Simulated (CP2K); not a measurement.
**NEXAFS of 2-acetylthiophene from linear-response TDDFT**

Aim: the absorption lines of gas-phase 2-acetylthiophene (S L₂,₃ edge), atom by atom, and how they depend on functional, basis and the core-level correction.

Main program and level: CP2K 2026.2; linear-response TDDFT with core-valence separation, all-electron GAPW.

## Step 1: Starting point

Bond lengths: C1–C2 1.511 Å, C2–O3 1.232 Å, C2–C4 1.459 Å, C4–C5 1.384 Å, C5–C6 1.427 Å, C6–C7 1.376 Å, C4–S8 1.717 Å, C7–S8 1.708 Å, C1–H9 1.094 Å, C1–H10 1.093 Å, C1–H11 1.093 Å, C5–H12 1.083 Å, C6–H13 1.083 Å, C7–H14 1.082 Å. Angles: C1–C2–O3 119.2°, C1–C2–C4 116.6°, O3–C2–C4 124.2°, C2–C1–H9 109.5°, C2–C1–H10 110.1°, C2–C1–H11 110.1°, H9–C1–H10 108.3°, H9–C1–H11 108.3°, H10–C1–H11 110.4°, C2–C4–C5 129.7°, C2–C4–S8 119.3°, C5–C4–S8 111.0°, C4–C5–C6 112.6°, C4–C5–H12 124.0°.

## Step 2: Geometry

The start structure is a rough guess, built from the bonding pattern.

Contents of run.inp:

```
&GLOBAL
  PROJECT mol
  RUN_TYPE GEO_OPT
  PRINT_LEVEL LOW
  PREFERRED_DIAG_LIBRARY SCALAPACK
&END GLOBAL
&MOTION
  &GEO_OPT
    OPTIMIZER BFGS
    MAX_ITER 60
    MAX_FORCE 6.0E-4
    MAX_DR 6.0E-3
    RMS_DR 3.0E-3
  &END GEO_OPT
&END MOTION
&FORCE_EVAL
  &DFT
    BASIS_SET_FILE_NAME BASIS_MOLOPT_UZH
    POTENTIAL_FILE_NAME POTENTIAL_UZH
    CHARGE 0
    &MGRID
      CUTOFF 320
      REL_CUTOFF 40
    &END MGRID
    &SCF
      EPS_SCF 1.0E-6
      MAX_SCF 60
    &END SCF
    &XC
      &XC_FUNCTIONAL PBE
      &END XC_FUNCTIONAL
    &END XC
  &END DFT
  &SUBSYS
    &CELL
      ABC 14 14 14
      PERIODIC XYZ
    &END CELL
    &TOPOLOGY
      &CENTER_COORDINATES
      &END CENTER_COORDINATES
    &END TOPOLOGY
    &COORD
      C    -2.293900   -0.235500   -0.397500
      C    -1.320900   -0.467100    0.735600
      O    -1.741300   -0.903900    1.808400
      C     0.078600   -0.149000    0.470500
      C     0.670400    0.342500   -0.680100
      C     2.078500    0.522300   -0.538800
      C     2.519500    0.163400    0.713900
      S     1.243800   -0.385400    1.708600
      H    -3.302700   -0.510200   -0.074400
      H    -2.027000   -0.857900   -1.255900
      H    -2.299300    0.821000   -0.678900
      H     0.129700    0.568000   -1.591500
      H     2.733900    0.895900   -1.316500
      H     3.530700    0.195900    1.096500
    &END COORD
    &KIND C
      BASIS_SET TZV2P-MOLOPT-PBE-GTH-q4
      POTENTIAL GTH-PBE-q4
    &END KIND
    &KIND O
      BASIS_SET TZV2P-MOLOPT-PBE-GTH-q6
      POTENTIAL GTH-PBE-q6
    &END KIND
    &KIND S
      BASIS_SET TZV2P-MOLOPT-PBE-GTH-q6
      POTENTIAL GTH-PBE-q6
    &END KIND
    &KIND H
      BASIS_SET TZV2P-MOLOPT-PBE-GTH-q1
      POTENTIAL GTH-PBE-q1
    &END KIND
  &END SUBSYS
&END FORCE_EVAL
```

On the command line:

```sh
> OMP_NUM_THREADS=2 cp2k.psmp -i run.inp -o run.out
```

Numbers of over 12 decimals in the logs are rounded to 6 here.

The program printed:

```text
 [... set-up and first SCF ...]
    20 DIIS/Diag.  0.57E-06    2.2     0.00000097       -63.9118310564 -9.09E-13
  *** SCF run converged in    20 steps ***
  Electronic density on regular grids:        -42.0000000090       -0.0000000090
  Core density on regular grids:               41.9999999968       -0.0000000032
  Total charge density on r-space grids:       -0.0000000122
  Total charge density g-space grids:          -0.0000000122
  Overlap energy of the core charge distribution:               3.12866e-06
[...]
Total charge density on r-space grids:        0.0000000183
  Total charge density g-space grids:           0.0000000183
  Overlap energy of the core charge distribution:               2.81487e-06
  Self energy of the core charge distribution:               -154.142722
  Core Hamiltonian energy:                                     45.110625
  Hartree energy:                                              63.407658
  Exchange-correlation energy:                                -18.289227
  Total energy:                                               -63.913662
 ENERGY| Total FORCE_EVAL ( QS ) energy [hartree]            -63.913662
```

The job ended after 10 min (2 threads of Arm Neoverse V1, shared host; peak memory 1.6 GiB; 17 min of CPU time).

The optimisation converged. Bond lengths (Å): C1–C2 1.517, C2–O3 1.236, C2–C4 1.470, C4–C5 1.389, C4–S8 1.734, C5–C6 1.415, C6–C7 1.382, C7–S8 1.710, C–H 1.087 to 1.100.

## Step 3: S L₂,₃ edge, PBEh(45%), aug-cc-pVDZ

One atom of each bonding pattern is excited: S8 (bonded to 2 C).

Contents of run.inp:

```
&GLOBAL
  PROJECT mol
  RUN_TYPE ENERGY
  PRINT_LEVEL LOW
  PREFERRED_DIAG_LIBRARY SCALAPACK
&END GLOBAL
&FORCE_EVAL
  &DFT
    BASIS_SET_FILE_NAME EMSL_BASIS_SETS
    POTENTIAL_FILE_NAME POTENTIAL
    AUTO_BASIS RI_XAS MEDIUM
    CHARGE 0
    &MGRID
      CUTOFF 300
      REL_CUTOFF 50
      NGRIDS 5
    &END MGRID
    &QS
      METHOD GAPW
    &END QS
    &POISSON
      PERIODIC NONE
      PSOLVER WAVELET
    &END POISSON
    &SCF
      SCF_GUESS ATOMIC
      EPS_SCF 1.0E-07
      MAX_SCF 60
    &END SCF
    &RELATIVISTIC
      METHOD ZORA
      ZORA_TYPE MP
      TRANSFORMATION ATOM
    &END RELATIVISTIC
    &XC
      &XC_FUNCTIONAL
        &HYB_GGA_XC_PBEH
          _BETA 0.45
        &END HYB_GGA_XC_PBEH
      &END XC_FUNCTIONAL
      &HF
        FRACTION 0.45
        &MEMORY
          MAX_MEMORY 4800
        &END MEMORY
      &END HF
    &END XC
    &XAS_TDP
      &DONOR_STATES
        DEFINE_EXCITED BY_INDEX
        ATOM_LIST 8
        STATE_TYPES 2p
        N_SEARCH 12
        LOCALIZE
      &END DONOR_STATES
      TAMM_DANCOFF T
      N_EXCITED 16
      EXCITATIONS RCS_SINGLET
      EXCITATIONS RCS_TRIPLET
      SOC
      GRID S 150 200
      &KERNEL
        RI_REGION 3
        &XC_FUNCTIONAL
          &HYB_GGA_XC_PBEH
            _BETA 0.45
          &END HYB_GGA_XC_PBEH
        &END XC_FUNCTIONAL
        &EXACT_EXCHANGE
          FRACTION 0.45
        &END EXACT_EXCHANGE
      &END KERNEL
    &END XAS_TDP
    &LOCALIZE
    &END LOCALIZE
  &END DFT
  &SUBSYS
    &CELL
      ABC 15 15 15
      PERIODIC NONE
    &END CELL
    &TOPOLOGY
      &CENTER_COORDINATES
      &END CENTER_COORDINATES
    &END TOPOLOGY
    &COORD
      C    -2.324162   -0.250668   -0.399240
      C    -1.329740   -0.454067    0.728580
      O    -1.685132   -0.870333    1.837079
      C     0.080679   -0.138549    0.460927
      C     0.690993    0.347055   -0.688350
      C     2.086891    0.521068   -0.537345
      C     2.519186    0.164351    0.726391
      S     1.241511   -0.377029    1.726278
      H    -3.321089   -0.536241   -0.049779
      H    -2.052900   -0.858878   -1.273862
      H    -2.336076    0.800221   -0.722341
      H     0.145624    0.568676   -1.603357
      H     2.749935    0.888726   -1.317488
      H     3.534280    0.195667    1.112508
    &END COORD
    &KIND C
      BASIS_SET aug-cc-pVDZ
      POTENTIAL ALL
    &END KIND
    &KIND O
      BASIS_SET aug-cc-pVDZ
      POTENTIAL ALL
    &END KIND
    &KIND S
      BASIS_SET aug-cc-pVDZ
      POTENTIAL ALL
    &END KIND
    &KIND H
      BASIS_SET aug-cc-pVDZ
      POTENTIAL ALL
    &END KIND
  &END SUBSYS
&END FORCE_EVAL
```

The program printed:

```text
[banner, memory and clock lines left out]
 [... set-up lines ...]
 [... banner ...]
 TOTAL NUMBERS AND MAXIMUM NUMBERS
  Total number of            - Atomic kinds:                                   4
                             - Atoms:                                         14
                             - Shell sets:                                    94
                             - Shells:                                       104
                             - Primitive Cartesian functions:                185
                             - Cartesian basis functions:                    258
                             - Spherical basis functions:                    242
  Maximum angular momentum of the orbital basis functions:                     2
 SCF PARAMETERS         Density guess:                                    ATOMIC
                        max_scf:                                              60
                        max_scf_history:                                       0
                        max_diis:                                              4
                        eps_scf:                                        1.00E-07
                        eps_scf_history:                                0.00E+00
                        eps_diis:                                       1.00E-01
                        eps_eigval:                                     1.00E-05
                        level_shift [a.u.]:                             0.000000
                        Mixing method:                           DIRECT_P_MIXING
                        No outer SCF
 Extrapolation method: initial_guess
 Number of electrons:                                                         66
 Number of occupied orbitals:                                                 33
 Number of molecular orbitals:                                                33
 Number of orbital functions:                                                242
 Number of independent orbital functions:                                    242
 SCF WAVEFUNCTION OPTIMIZATION
  Step     Update method      Time    Convergence         Total energy    Change
     1 P_Mix/Diag. 0.40E+00   38.6     2.20606611      -709.3265965276 -7.09E+02
     2 P_Mix/Diag. 0.40E+00    6.6     1.30705387      -708.1074032208  1.22E+00
     3 P_Mix/Diag. 0.40E+00    6.6     0.80749431      -707.5521200165  5.55E-01
     4 P_Mix/Diag. 0.40E+00    6.5     0.51229169      -707.2853565654  2.67E-01
     5 P_Mix/Diag. 0.40E+00    6.4     0.32223878      -707.1499840163  1.35E-01
     6 P_Mix/Diag. 0.40E+00    6.5     0.20122260      -707.0779400930  7.20E-02
     7 P_Mix/Diag. 0.40E+00    6.5     0.12484093      -707.0381430325  3.98E-02
     8 P_Mix/Diag. 0.40E+00    6.6     0.07695526      -707.0155546897  2.26E-02
     9 DIIS/Diag.  0.14E-02    6.5     0.05384103      -707.0024911894  1.31E-02
    10 DIIS/Diag.  0.18E-03    6.3     0.00020126      -706.9836708597  1.88E-02
    11 DIIS/Diag.  0.11E-03    6.5     0.00065366      -706.9836709419 -8.22E-08
    12 DIIS/Diag.  0.97E-04    6.5     0.00041837      -706.9836709784 -3.65E-08
    13 DIIS/Diag.  0.13E-04    6.5     0.00001750      -706.9836710160 -3.76E-08
    14 DIIS/Diag.  0.12E-04    6.4     0.00001882      -706.9836710162 -2.23E-10
    15 DIIS/Diag.  0.37E-05    6.6     0.00000685      -706.9836710164 -1.34E-10
    16 DIIS/Diag.  0.11E-05    6.5     0.00000152      -706.9836710164 -1.76E-11
    17 DIIS/Diag.  0.10E-05    6.4     0.00000055      -706.9836710164 -2.05E-12
    18 DIIS/Diag.  0.44E-06    6.5     0.00000044      -706.9836710164 -2.27E-13
    19 DIIS/Diag.  0.19E-06    6.7     0.00000020      -706.9836710164  3.41E-13
    20 DIIS/Diag.  0.63E-07    6.4     0.00000005      -706.9836710164 -1.48E-12
  *** SCF run converged in    20 steps ***
  Electronic density on regular grids:        -46.0437043237       19.9562956763
  Core density on regular grids:               66.0000000000       -0.0000000000
  Hard and soft densities (Lebedev):         -313.7137839967     -293.7574891253
  Total Rho_soft + Rho1_hard - Rho1_soft      -65.9999991950
  Total charge density (r-space):               0.0000008050
  Total Rho_soft + Rho0_soft (g-space):         0.0000008941
  Overlap energy of the core charge distribution:               1.02662e-05
  Self energy of the core charge distribution:               -427.992936
  Core Hamiltonian energy:                                   -277.855982
  Hartree energy:                                             141.643959
  Exchange-correlation energy:                                -12.829662
  Hartree-Fock Exchange energy:                               -29.895913
  GAPW| Exc from hard and soft atomic rho1:                   -25.866572
  GAPW| local Eh = 1 center integrals:                        -74.186576
  Total energy:                                              -706.983671
  !===========================================================================!
  !                              XAS TDP                                      !
  !    Starting TDDFPT driven X-rays absorption spectroscopy calculations     !
  !===========================================================================!
  # Create and initialize the XAS_TDP environment
 LOCALIZE| The spread relative to a set of orbitals is computed
 LOCALIZE| Orbitals to be localized: Those with index between          1 and       12
 LOCALIZE| Spread defined by the Berry phase operator
 LOCALIZE| Optimal unitary transformation generated by Jacobi algorithm
  XAS_TDP| Reference calculation: Restricted Closed-Shell Kohn-Sham
  XAS_TDP| Tamm-Dancoff Approximation (TDA): On
  XAS_TDP| Transition Dipole Representation: VELOCITY
  XAS_TDP| EPS_PGF_XAS: 1.0E-05 (= EPS_PGF_ORB)
  XAS_TDP| EPS_FILTER: 1.0E-10
  XAS_TDP| Radial Grid(s) Info: Kind,  na,  nr
                                   S, 150, 200
  XAS_TDP| RI Region's Radius:  3.00 Ang
  XAS_TDP| XC Kernel Functional(s) used for the kernel:
 [... set-up lines ...]
  XAS_TDP| Exact Exchange Kernel: Yes
  EXACT_EXCHANGE| Scale: 0.450
  EXACT_EXCHANGE| Potential : Coulomb
  EXACT_EXCHANGE| EPS_SCREENING: 1.0E-08
  XAS_TDP| Overlap matrix occupation:  1.00
  # Localizing core orbitals for better identification
    Spread Functional     sum_in -w_i ln(|z_in|^2)    sum_in w_i(1-|z_in|^2)
                          sum_in w_i(1-|z_in|^2)/n
    Initial Spread (Berry) :                 1.6949547904        1.6919669914
                                             0.1409972493
    Localization by iterative Jacobi rotation
    Localization  for spin   1 converged in   2566 iterations
    Spread Functional     sum_in -w_i ln(|z_in|^2)    sum_in w_i(1-|z_in|^2)
                          sum_in w_i(1-|z_in|^2)/n
    Total Spread (Berry) :                   1.4526492855        1.4508462430
                                             0.1209038536
  # Diagonalize localized MOs wrt the KS matrix in the subspace of each excited
    atom for better donor state identification.
  # Assign the relevant subset of the   12  lowest energy MOs to excited atoms
                    Associated    Associated        Distance to   MO spread (Ang^2)
  Spin  MO index    atom index     atom kind    MO center (Ang)   -w_i ln(|z_ij|^2)
     1         1             8             S          5.549E-06           3.569E-03
     1         9             8             S          2.010E-03           7.648E-02
     1        10             8             S          9.963E-05           6.827E-02
     1        11             8             S          1.925E-03           6.820E-02
     1        12             8             S          4.132E-05           6.808E-02
  # Integrating the xc kernel on the atomic grids ...
      Excited atom, natoms in RI_REGION:
                 8                    8
  # Computing the RI 3-center Coulomb integrals ...
  # Computing the RI 3-center Exchange integrals for batch    1(/   1) of 1 atoms of kind: S
  # Start of calculations for donor state of type 2p for atom   8 of kind S
    The following localized MO(s) have been associated with the donor state(s)
    based on the overlap with the components of a minimal STO basis:
                                             Spin   MO index     overlap(sum)
                                                1         10          1.39550
                                                1         11          1.28547
                                                1         12          1.19465
    The next best overlap for spin 1 is 0.02037 for MO with index    9
    Mulliken population analysis retricted to the associated MO(s) yields:
                                                  Spin  MO index     charge
                                                     1        10      1.004
                                                     1        11      1.003
                                                     1        12      1.000
    Calculations done:
    First singlet XAS excitation energy (eV):                164.032442
    First triplet XAS excitation energy (eV):                163.828245
    First SOC XAS excitation energy (eV):                    163.495390
  !===========================================================================!
  !     End of TDDFPT driven X-rays absorption spectroscopy calculations      !
  !===========================================================================!
 ENERGY| Total FORCE_EVAL ( QS ) energy [hartree]           -706.983671
```

Elapsed: 2.9 min, on 2 threads; peak memory 3.4 GiB.

242 basis functions. The leading line of an atom is its first one with 35 % of the strongest within 2.5 eV of its lowest line over the strength cut. The first lines with a strength over 0.0003, states within 0.01 eV together:

```tsv
atom	energy (eV)	states	strength, one atom
S8 (bonded to 2 C)	164.68	2	0.0020
	165.03	1	0.0018
	165.76	2	0.0017
	166.08	1	0.0036
	166.65	1	0.0008
	166.80	1	0.0014
	166.81	2	0.0078
```

Broadened with Gaussians of full width 0.5 eV, alike atoms added (oscillator strength per eV; rows of zeros left out):

```tsv
E (eV)	sum
163.50	0.001
163.75	0.001
164.25	0.001
164.50	0.004
164.75	0.006
165.00	0.005
165.25	0.002
165.50	0.002
165.75	0.005
166.00	0.008
166.25	0.006
166.50	0.009
166.75	0.023
167.00	0.018
167.25	0.005
167.50	0.006
167.75	0.018
168.00	0.021
168.25	0.010
168.50	0.005
168.75	0.005
169.00	0.005
169.25	0.004
169.50	0.002
169.75	0.002
170.00	0.002
170.25	0.001
170.50	0.001
```

## Step 4: GW2X correction, S L₂,₃ edge

Changed: GW2X switched on. The orbitals of the earlier run with this functional and basis are copied in, so most of the SCF is skipped.

run.inp, as its differences from that of step 3:

```diff
@@ -25,3 +25,3 @@
     &SCF
-      SCF_GUESS ATOMIC
+      SCF_GUESS RESTART
       EPS_SCF 1.0E-07
@@ -72,2 +72,4 @@
       &END KERNEL
+      &GW2X
+      &END GW2X
     &END XAS_TDP
```

The program printed:

```text
 [... SCF ...]
 Total energy:                                              -706.983671
 [...]
  # Start of calculations for donor state of type 2p for atom   8 of kind S
    The following localized MO(s) have been associated with the donor state(s)
    based on the overlap with the components of a minimal STO basis:
                                             Spin   MO index     overlap(sum)
                                                1         10          1.39550
                                                1         11          1.28547
                                                1         12          1.19465
    The next best overlap for spin 1 is 0.02037 for MO with index    9
    Mulliken population analysis retricted to the associated MO(s) yields:
                                                  Spin  MO index     charge
                                                     1        10      1.004
                                                     1        11      1.003
                                                     1        12      1.000
    - GW2X correction for donor MO with spin  1 and MO index   10:
                             iteration                convergence (eV)
                                     1                        9.159204
                                     2                        1.218103
                                     3                        0.009224
      Final GW2X shift for this donor MO (eV):   2.837963
    - GW2X correction for donor MO with spin  1 and MO index   11:
                             iteration                convergence (eV)
                                     1                        9.164492
[...]
Final GW2X shift for this donor MO (eV):   2.903076
    - GW2X correction for donor MO with spin  1 and MO index   12:
                             iteration                convergence (eV)
[...]
2                        1.234465
                                     3                        0.009455
      Final GW2X shift for this donor MO (eV):   2.899943
    Calculations done:
    First singlet XAS excitation energy (eV):                166.931549
    First triplet XAS excitation energy (eV):                166.727726
    First SOC XAS excitation energy (eV):                    166.390309
    Ionization potentials for XPS (GW2X + SOC):              172.473333
                                                             171.423184
                                                             171.337490
  !===========================================================================!
  !     End of TDDFPT driven X-rays absorption spectroscopy calculations      !
  !===========================================================================!
 ENERGY| Total FORCE_EVAL ( QS ) energy [hartree]           -704.826886
```

Wall time 64 s (2 threads); peak memory 3.6 GiB.

The closing ENERGY line (-704.827 Ha) differs from the SCF total energy (-706.984 Ha); it is printed after the GW2X step and isn't used here.

The lowest line over the strength cut lies at 167.57 eV, against 164.68 eV (PBEh(45%), aug-cc-pVDZ).

Core ionisation energies at this level: S8 171.34/171.42/172.47 eV; the 2p½ level lies 1.09 eV above the 2p3/2 pair.

(Part 1 of 2 ends here.)

[Banner, clock and machine lines of the logs are left out without a mark of their own.]

[Logs are printed without paths, hosts, clocks, repeated set-up lines and the standing remarks that a program may print on its own settings, such as how far it seeks lower states.]

[Hosts, paths, dates, database ids (printed as entryN), source tags and the programs' standing remarks are cut or masked in the printed files.]
